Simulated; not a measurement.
# ScAgSeS (built on the sites of a database entry of ScAgSe2): phonon inputs changed, part 2 of 2

Which inputs matter for the phonons of ScAgSeS (built on the sites of a database entry of ScAgSe2), and which break the run?

DFT LDA, scalar-relativistic, plane waves, PAW.

So far. Step 2 (Zone-centre response): Before it was imposed, the acoustic sum rule was missed by 3.4e-5 eV/Å² and the charge sum rule by 0.0033 e. Small misses are needed for a sound result but don't prove that mesh and cutoff are converged. The lowest optical mode is real, 61.9 cm⁻¹.

The structure was built from a prototype and need not be the compound's stable phase.

## 3. The dispersion

The mesh has a single point along some directions, so zone-edge points there are not solved. Linear response on a 3×3×1 q mesh gives force constants as far as a supercell of that size would, and the tensors from the zone-centre run are typed in so that the long-range dipole term is interpolated apart.

input.yaml reads:

```yaml
crystal:
  lattice:
    - [3.7201870364, 2.7875e-06, 0.0]
    - [-1.8600959323, 3.2217750866, 0.0]
    - [0.0, 0.0, 6.2952008235]
  atoms:
    - { symbol: Sc, position: [0.0, 0.0, -0.0119218125] }
    - { symbol: Ag, position: [0.0, 0.0, 0.5090064319] }
    - { symbol: Se, position: [0.3333333333, 0.6666666667, 0.2378053191] }
    - { symbol: S, position: [0.6666666667, 0.3333333333, 0.7651100615] }
kpoints:
  mp_grid: { grid: [9, 9, 6] }
hamiltonian:
  xc: lda
scf:
  occupations: { method: fixed }
output:
  eigenvalues: true
phonons:
  method: dfpt
  qmesh: [3, 3, 1]
  temperatures: { t_max: 1000, t_step: 50 }
  qpath:
    path:
      - [[0.0, 0.0, 0.0], [0.5, 0.0, 0.0], [0.33333333, 0.33333333, 0.0], [0.0, 0.0, 0.0], [0.0, 0.0, 0.5], [0.5, 0.0, 0.5], [0.33333333, 0.33333333, 0.5], [0.0, 0.0, 0.5]]
      - [[0.5, 0.0, 0.5], [0.5, 0.0, 0.0]]
      - [[0.33333333, 0.33333333, 0.5], [0.33333333, 0.33333333, 0.0]]
    npoints: 10
  non_analytic_term:
    high_frequency_dielectric_tensor: [[14.2791, 0.0, 0.0], [0.0, 14.2791, 0.0], [0.0, 0.0, 15.0829]]
    born_effective_charges:
      - { species: Sc, tensor: [[4.7086, 0.0, 0.0], [0.0, 4.7086, 0.0], [0.0, 0.0, 3.58]] }
      - { species: Ag, tensor: [[1.6025, 0.0, 0.0], [0.0, 1.6025, 0.0], [0.0, 0.0, 1.4613]] }
      - { species: Se, tensor: [[-3.0318, 0.0, 0.0], [0.0, -3.0318, 0.0], [0.0, 0.0, -2.3895]] }
      - { species: S, tensor: [[-3.2793, 0.0, 0.0], [0.0, -3.2793, 0.0], [0.0, 0.0, -2.6518]] }
    source: "zone-centre run at this cell"
```

On the command line:

```bash
$ dft run input.yaml --threads 8 --pin off --max-ram 14336MiB --backend cpu --events-out ev --progress --plain --runs-dir out
```

Numbers of over 12 decimals in the logs are rounded to 6 here.

What it wrote:

```text
Warning: phonons: the dynamical matrix that this run interpolates holds no multipole term above the dipole-dipole one, and a site of this crystal is no centre of inversion, so its interpolated transverse optical and acoustic branches and sound speeds can stay off near Gamma, and the density of states and the thermodynamics with them. What a run solves at a wave vector of phonons.qpoints, Gamma apart, where the deck admits one, is free of this, and under fd what a larger phonons.supercell samples
[...]
Crystal: 4 atoms, lattice volume = 75.452 Å³
Basis set: ecut = 420 eV, 1473 PW (Γ), exchange–correlation on 50×50×90 points (8 copies of the dense FFT grid, shifted against one another)
Bands: 32, of which v1, the nominal top of the filled ones, is band 26 counted from 1 (25 counted from 0)
Symmetry: 6 space group operations
k-points: 62 of 486 (time reversal used)
[...]
SCF iter   1: F=—  HF=-15804.693858 eV  |F-HF|=—  |Δ(HF+E_count)|=         —  Δρ=7.67e-3  dr2=3.77e-2  ethr=1.77e-3  ⟨swp⟩=4.0  Hψ=6193  notcnv=0  defer=77
[...]
SCF iter  11: F=-15804.684037 eV  HF=-15804.684037 eV  |F-HF|=5.46e-12  |Δ(HF+E_count)|=  1.82e-12  Δρ=7.24e-8  dr2=6.50e-12  ethr=1.00e-12  ⟨swp⟩=10.2  Hψ=9402  notcnv=0
SCF 1 converged in 11 iterations: F = -15804.684037 eV  dr2 = 6.50e-12
[...]
NSCF: frozen V_eff on 62 k-points
[...]
DFPT response loops at q = (0, 0, 0) (fractional): preconditioner auto → Resta (q_TF=auto, 2.564 Å⁻¹)  ε∞=12.6 (no band partly filled); β = 1.00, the filter's whole step (`scf.mixing.beta` (0.50) is not read by the response loops at its default; to damp them type it under 1.00, their step now; it binds the ground state too); Broyden in place of MSR1
[...]
SCF converged after 11 iterations
Free energy (F): -15804.684037 eV
[...]
Internal energy: -15804.684037 eV  (E = F + TS)
E sigma→0 (E₀):  -15804.684037 eV
Fermi energy:    11.462285 eV
[...]
--- Band table (eV; the first three rows and the last of 62) ---
  k-point 0: bands = [... 22 lower, 9.4630, 10.0781, 10.5623, 10.5623, 13.0224, 13.0224, 13.4667, 13.9408, ... 2 higher]
  k-point 1: bands = [... 22 lower, 9.2257, 9.5895, 10.8363, 10.8363, 12.9763, 12.9763, 13.3889, 14.3562, ... 2 higher]
  k-point 2: bands = [... 22 lower, 8.8845, 8.8845, 11.2643, 11.2643, 12.8711, 12.8711, 13.0933, 15.1885, ... 2 higher]
  k-point 61: bands = [... 22 lower, 8.2249, 8.2295, 10.1311, 10.2584, 13.1945, 13.5099, 13.6134, 15.3522, ... 2 higher]
--- Phonons (Γ-DFPT): 8 representative perturbations + reference (Σ response iterations 26) ---
  ASR residual: 3.776e-5 → 0.000e0 eV/Å²; symmetrization residual: 1.350e-5 eV/Å²
  ASR residual per site (eV/Å²): 1.03e-5 3.22e-5 1.89e-5 3.78e-5
[...]
--- Phonons (arbitrary-q DFPT): 3 irreducible q on the 3×3×1 mesh ---
  q = [0.0000, 0.0000, 0.0000] (star 1, of the zone-centre solve; hermiticity 2.53e-6, symmetrization 5.92e-7): -0.00 0.00 0.00 61.87 61.87 126.77 162.17 162.17 219.01 219.01 235.05 299.51
  q = [0.0000, 0.3333, 0.0000] (star 6, 12 solved perturbations in 4968 linear systems a pass and spin channel, the states on 486 of 486 k-point pairs; hermiticity 2.70e-6, symmetrization 1.24e-6): 39.82 53.55 77.45 109.94 114.38 155.07 165.28 208.00 217.78 221.52 257.16 306.53
[...]
sum rule: each row above includes the acoustic sum rule's correction from the zone centre's row sums; it moved no ω² by more than (0.57 cm⁻¹)²
  mesh force constants: q→R imaginary residual 0.00e0; ASR residual 3.776e-5 → 0.000e0 eV/Å²; symmetrization residual 7.105e-15 eV/Å²
  interpolated dispersion: 94 rows × 12 modes
  density of states and harmonic sums: on the 21×21×10 q-mesh, interpolated from the force constants of a 3×3×1 supercell (with the dipole–dipole term of supplied tensors)
  largest difference from the sums on the solved wave vectors: F 9.19e-2 eV, S 1.20e-4 and C_V 2.76e-5 eV/K
  zero-point energy: 0.119196 eV/cell   skipped modes (ω ≤ 0): 8, of them read as no rigid motion or as one in doubt: 5 (1.224e-2 modes/cell left out, lowest -12.52 cm⁻¹)   left out of the sums: 1.08e-3 of the cell's modes: C_V's classical limit lies that fraction below 3 k_B per atom; for a crystal, a wire or a layer, F and S can be off by more, and a phonons.interpolated_qmesh denser along its periods is the remedy for the sampling
```

Run time: 4 min. Hardware: 8 threads of Arm Neoverse V2, shared host; peak memory 2.9 GiB.

Numbers from this step:

* sum-rule residual before enforcement: 3.78e-5 eV/Å²
* lowest mode on the q mesh (acoustic modes at Γ apart): 39.82 cm⁻¹
* highest frequency at a solved wavevector (no LO-TO term at Γ): 306.5 cm⁻¹

Frequencies (cm⁻¹) solved at each irreducible wavevector; negative means imaginary. Frequencies by wavevector, by row:

```csv
q in reciprocal lattice units,star,mode 1,mode 2,mode 3,mode 4,mode 10,mode 11,mode 12
0 0 0,1,0,0,0,61.9,219,235.1,299.5
0 0.3333 0,6,39.8,53.5,77.5,109.9,221.5,257.2,306.5
0.3333 0.3333 0,2,55.2,63,78.2,135.6,250.6,255.4,275.9
```

Symmetry leaves 3 wavevectors to solve. The lowest mode among them, the acoustic zeros apart, lies at q = (0, 0.333, 0) and is real, 39.8 cm⁻¹.

## 4. Test: one atom moved

The change under test: one atom moved. Away from rest the second derivatives are not those of a minimum. Against the base run the input also has no typed dielectric and Born tensors, no q mesh and a cap on SCF iterations.

input.yaml reads:

```yaml
crystal:
  lattice:
    - [3.7201870364, 2.7875e-06, 0.0]
    - [-1.8600959323, 3.2217750866, 0.0]
    - [0.0, 0.0, 6.2952008235]
  atoms:
    - { symbol: Sc, position: [0.0215042858, -1.86e-08, -0.0119218125] }
    - { symbol: Ag, position: [0.0, 0.0, 0.5090064319] }
    - { symbol: Se, position: [0.3333333333, 0.6666666667, 0.2378053191] }
    - { symbol: S, position: [0.6666666667, 0.3333333333, 0.7651100615] }
kpoints:
  mp_grid: { grid: [9, 9, 6] }
hamiltonian:
  xc: lda
scf:
  occupations: { method: fixed }
  max_iter: 60
output:
  eigenvalues: true
phonons:
  method: dfpt
```

What it wrote:

```text
[...]
Crystal: 4 atoms, lattice volume = 75.452 Å³
Basis set: ecut = 420 eV, 1473 PW (Γ), exchange–correlation on 50×50×90 points (8 copies of the dense FFT grid, shifted against one another)
Bands: 32, of which v1, the nominal top of the filled ones, is band 26 counted from 1 (25 counted from 0)
Symmetry: 1 space group operations
k-points: 244 of 486 (time reversal used)
[...]
SCF iter   1: F=—  HF=-15804.679893 eV  |F-HF|=—  |Δ(HF+E_count)|=         —  Δρ=7.68e-3  dr2=3.77e-2  ethr=1.77e-3  ⟨swp⟩=4.0  Hψ=24327  notcnv=0  defer=298
[...]
SCF iter  10: F=-15804.670050 eV  HF=-15804.670050 eV  |F-HF|=1.82e-11  |Δ(HF+E_count)|=  4.37e-11  Δρ=1.83e-7  dr2=4.04e-11  ethr=1.00e-12  ⟨swp⟩=11.0  Hψ=38374  notcnv=0
SCF 1 converged in 10 iterations: F = -15804.670050 eV  dr2 = 4.04e-11
[...]
SCF converged after 10 iterations
Free energy (F): -15804.670050 eV
[...]
Internal energy: -15804.670050 eV  (E = F + TS)
E sigma→0 (E₀):  -15804.670050 eV
Fermi energy:    11.461869 eV
[...]
--- Band table (eV; the first three rows and the last of 244) ---
  k-point 0: bands = [... 22 lower, 9.4818, 10.0833, 10.5222, 10.5728, 13.0495, 13.0561, 13.4663, 13.9425, ... 2 higher]
  k-point 1: bands = [... 22 lower, 9.2356, 9.6171, 10.7944, 10.8382, 13.0058, 13.0101, 13.3966, 14.3476, ... 2 higher]
  k-point 2: bands = [... 22 lower, 8.8840, 8.9503, 11.2090, 11.2634, 12.8966, 12.9201, 13.1044, 15.1379, ... 2 higher]
  k-point 243: bands = [... 22 lower, 8.3122, 8.8028, 9.9902, 10.6426, 12.5203, 13.7512, 14.1077, 14.5384, ... 2 higher]
[...]
k mesh reduced under 1 symmetry operation, with k and −k counted as one. Each operation leaves every solved perturbation unchanged. A smaller set is not used because the run's symmetry group and k mesh have no further operation
  ASR residual: 4.359e-5 → 0.000e0 eV/Å²; symmetrization residual: 1.272e-5 eV/Å²
  ASR residual per site (eV/Å²): 3.16e-5 1.06e-5 4.36e-5 1.76e-5
[...]
non-analytic LO–TO correction: not included (Born effective charges unavailable; polar crystals: no LO–TO splitting at Γ)
```

It took 87 s on 8 threads; peak memory 2.1 GiB; 10 min of CPU time.

The run finished. A setting was moved off its sound value on purpose, so it serves as a test and not as the result.

The fault put into the input: an atom off its rest position.

## 5. Test: spin polarisation on

The change under test: spin polarisation on. A non-magnetic cell should fall back to the same result. Against the base run the input also has no typed dielectric and Born tensors, no q mesh and Gaussian smearing of 0.05 eV.

input.yaml, as its differences from that of step 4:

```diff
@@ -6,3 +6,3 @@
   atoms:
-    - { symbol: Sc, position: [0.0215042858, -1.86e-08, -0.0119218125] }
+    - { symbol: Sc, position: [0.0, 0.0, -0.0119218125], spin: 1.0 }
     - { symbol: Ag, position: [0.0, 0.0, 0.5090064319] }
@@ -15,6 +15,8 @@
 scf:
-  occupations: { method: fixed }
-  max_iter: 60
+  occupations: { method: gaussian, width: 0.05 }
 output:
   eigenvalues: true
+  populations: true
+magnetization:
+  spin_polarized: true
 phonons:
```

What it wrote:

```text
[...]
Crystal: 4 atoms, lattice volume = 75.452 Å³
Basis set: ecut = 420 eV, 1473 PW (Γ), exchange–correlation on 50×50×90 points (8 copies of the dense FFT grid, shifted against one another)
Bands: 32, of which v1, the nominal top of the filled ones, is band 26 counted from 1 (25 counted from 0)
Symmetry: 6 space group operations
[...]
k-points: 62 of 486 (time reversal used)
[...]
Starting moments: Σ|m| = 1 μB on 1 of 4 sites
[...]
SCF 1 converged in 11 iterations: F = -15804.684037 eV  dr2 = 6.64e-9
[...]
k-points: 140 of 486 (irreducible under 2 space group operations, time reversal used)
[...]
Stability of the state it starts from, as read at its close in the collinear treatment: not read negative (Ritz values of 1 − χ₀K, real part plus size of imaginary part, from 1.1 to 1.1, by its mixing steps under the symmetry group of the SCF that read it); its run was given moments
iter 1 solved again at ethr=5.97e-8 eV; its pass at ethr=3.10e-3 eV (dr2=3.11e-5 eV) is discarded
SCF iter   1: F=—  HF=-15804.684026 eV  |F-HF|=—  |Δ(HF+E_count)|=         —  Δρ=1.26e-6 (↑1.26e-6 ↓1.26e-6)  dr2=7.39e-9  dr2_m=0.00e0  M=0.000 μB ∫|m|=0.000 μB  β_m=0.30  ethr=5.97e-8  ⟨swp⟩=3.0  Hψ=26747  notcnv=0
[...]
spin=Collinear: Resta preconditioning applied to the charge; magnetization (m = ρ↑ − ρ↓) channel mixes plain (no charge-response kernel on spin).
SCF iter   2: F=—  HF=-15804.684037 eV  |F-HF|=—  |Δ(HF+E_count)|=   1.12e-5  Δρ=7.80e-7 (↑7.80e-7 ↓7.80e-7)  dr2=3.57e-9  dr2_m=0.00e0  M=0.000 μB ∫|m|=0.000 μB  β_m=0.51  ethr=1.42e-11  ⟨swp⟩=2.8  Hψ=8412  notcnv=0
[...]
SCF iter   5: F=-15804.684037 eV  HF=-15804.684037 eV  |F-HF|=3.64e-12  |Δ(HF+E_count)|=  3.64e-12  Δρ=2.67e-8 (↑2.67e-8 ↓2.67e-8)  dr2=2.47e-12  dr2_m=0.00e0  M=0.000 μB ∫|m|=0.000 μB  ethr=1.00e-12  ⟨swp⟩=5.0  Hψ=15830  notcnv=0
SCF 2 converged in 5 iterations: F = -15804.684037 eV  dr2 = 2.47e-12
[...]
SCF converged after 5 iterations
Magnetization: 0.0000 μB (26.0000 up, 26.0000 down)
Absolute magnetization: 0.0000 μB (∫|ρ↑−ρ↓|)
[...]
Per-site moments (μB) at R_I (Å): [(0.0, 1.058401), (0.0, 1.107816), (0.0, 1.097956), (0.0, 1.058401)]
Free energy (F): -15804.684037 eV
[...]
Internal energy: -15804.684037 eV  (E = F + TS)
E sigma→0 (E₀):  -15804.684037 eV
Fermi energy:    11.649217 eV
[...]
--- Band table (eV; the first three rows and the last of 280) ---
  k-point 0 ↑: bands = [... 22 lower, 9.4630, 10.0781, 10.5623, 10.5623, 13.0224, 13.0224, 13.4667, 13.9408, ... 2 higher]
  k-point 1 ↑: bands = [... 22 lower, 9.2257, 9.5895, 10.8363, 10.8363, 12.9763, 12.9763, 13.3889, 14.3562, ... 2 higher]
  k-point 2 ↑: bands = [... 22 lower, 8.8845, 8.8845, 11.2643, 11.2643, 12.8711, 12.8711, 13.0933, 15.1885, ... 2 higher]
  k-point 139 ↓: bands = [... 22 lower, 8.5322, 8.8525, 10.0008, 10.0907, 12.8360, 13.1607, 14.0787, 14.6771, ... 2 higher]
[...]
ASR residual: 4.330e-5 → 0.000e0 eV/Å²; symmetrization residual: 2.469e-4 eV/Å²
  ASR residual per site (eV/Å²): 9.12e-6 4.33e-5 9.94e-6 2.90e-5
[...]
--- Löwdin populations: 4 sites ---
  site symbol       q [e]    m [muB]
     0     Sc     10.3370     0.0000
     1     Ag     18.4103     0.0000
     2     Se     16.5204     0.0000
     3      S      6.5299     0.0000
  spilling = 0.003891 (of n_electrons = 52.000000)
```

Wall time 73 s (8 threads); peak memory 2 GiB.

Numbers from this step:

- gap by spin: 0.3808, 0.3808 eV
- sum-rule residual before enforcement: 4.33e-5 eV/Å²

Without the LO-TO term. Patterns of degenerate modes are one choice out of their space. Modes at Γ, with each element's share of the kinetic energy:

| mode | frequency (cm⁻¹) | symmetry | Sc % | Ag % | Se % | S % |
| --- | --- | --- | --- | --- | --- | --- |
| 1 | 0.0 | acoustic | 17 | 41 | 30 | 12 |
| 2 | 0.0 | acoustic | 17 | 41 | 30 | 12 |
| 3 | 0.0 | acoustic | 17 | 41 | 30 | 12 |
| 4 | 61.9 | E | 18 | 58 | 15 | 8 |
| 5 | 61.9 | E | 18 | 58 | 15 | 8 |
| 6 | 126.8 | A1 | 5 | 58 | 29 | 8 |
| 7 | 162.2 | E | 26 | 1 | 55 | 19 |
| 8 | 162.2 | E | 26 | 1 | 55 | 19 |
| 9 | 219.0 | E | 39 | 0 | 0 | 61 |
| 10 | 219.0 | E | 39 | 0 | 0 | 61 |
| 11 | 235.1 | A1 | 18 | 1 | 40 | 41 |
| 12 | 299.5 | A1 | 60 | 1 | 1 | 39 |

With spin polarisation on the modes at Γ move by less than 0.1 cm⁻¹.

## 6. What came out

| Quantity | Value |
| --- | --- |
| highest optical mode at the zone centre (no LO-TO term), base | 300 cm⁻¹ |
| lowest optical zone-centre mode, base | 61.9 cm⁻¹ |
| highest optical mode at the zone centre (no LO-TO term), spin polarisation on | 300 cm⁻¹ |
| lowest optical zone-centre mode, spin polarisation on | 61.9 cm⁻¹ |

With one atom moved the lowest optical mode at Γ goes from 61.9 to 61.5 cm⁻¹ and the highest from 299.5 to 306.5 cm⁻¹, and the result is not to be trusted. With spin polarisation on the modes at Γ move by less than 0.1 cm⁻¹. With the field response the log warns that the k mesh is coarse for the force constants too, so the frequencies may not be converged. The q mesh is too sparse to interpolate, so only the solved wavevectors are given. The program warns that the interpolation holds no quadrupole term, so branches close to Γ can be off in this crystal. The starting cell was built on a prototype and not taken from a measurement, so the phase need not exist. These are harmonic frequencies at zero temperature: anharmonic shifts, linewidths and thermal expansion are left out.

[Logs are printed without paths, hosts, clocks, repeated set-up lines and the standing remarks that a program may print on its own settings, such as how far it seeks lower states.]

[Hosts, paths, dates, database ids (printed as entryN), source tags and the programs' standing remarks are cut or masked in the printed files.]
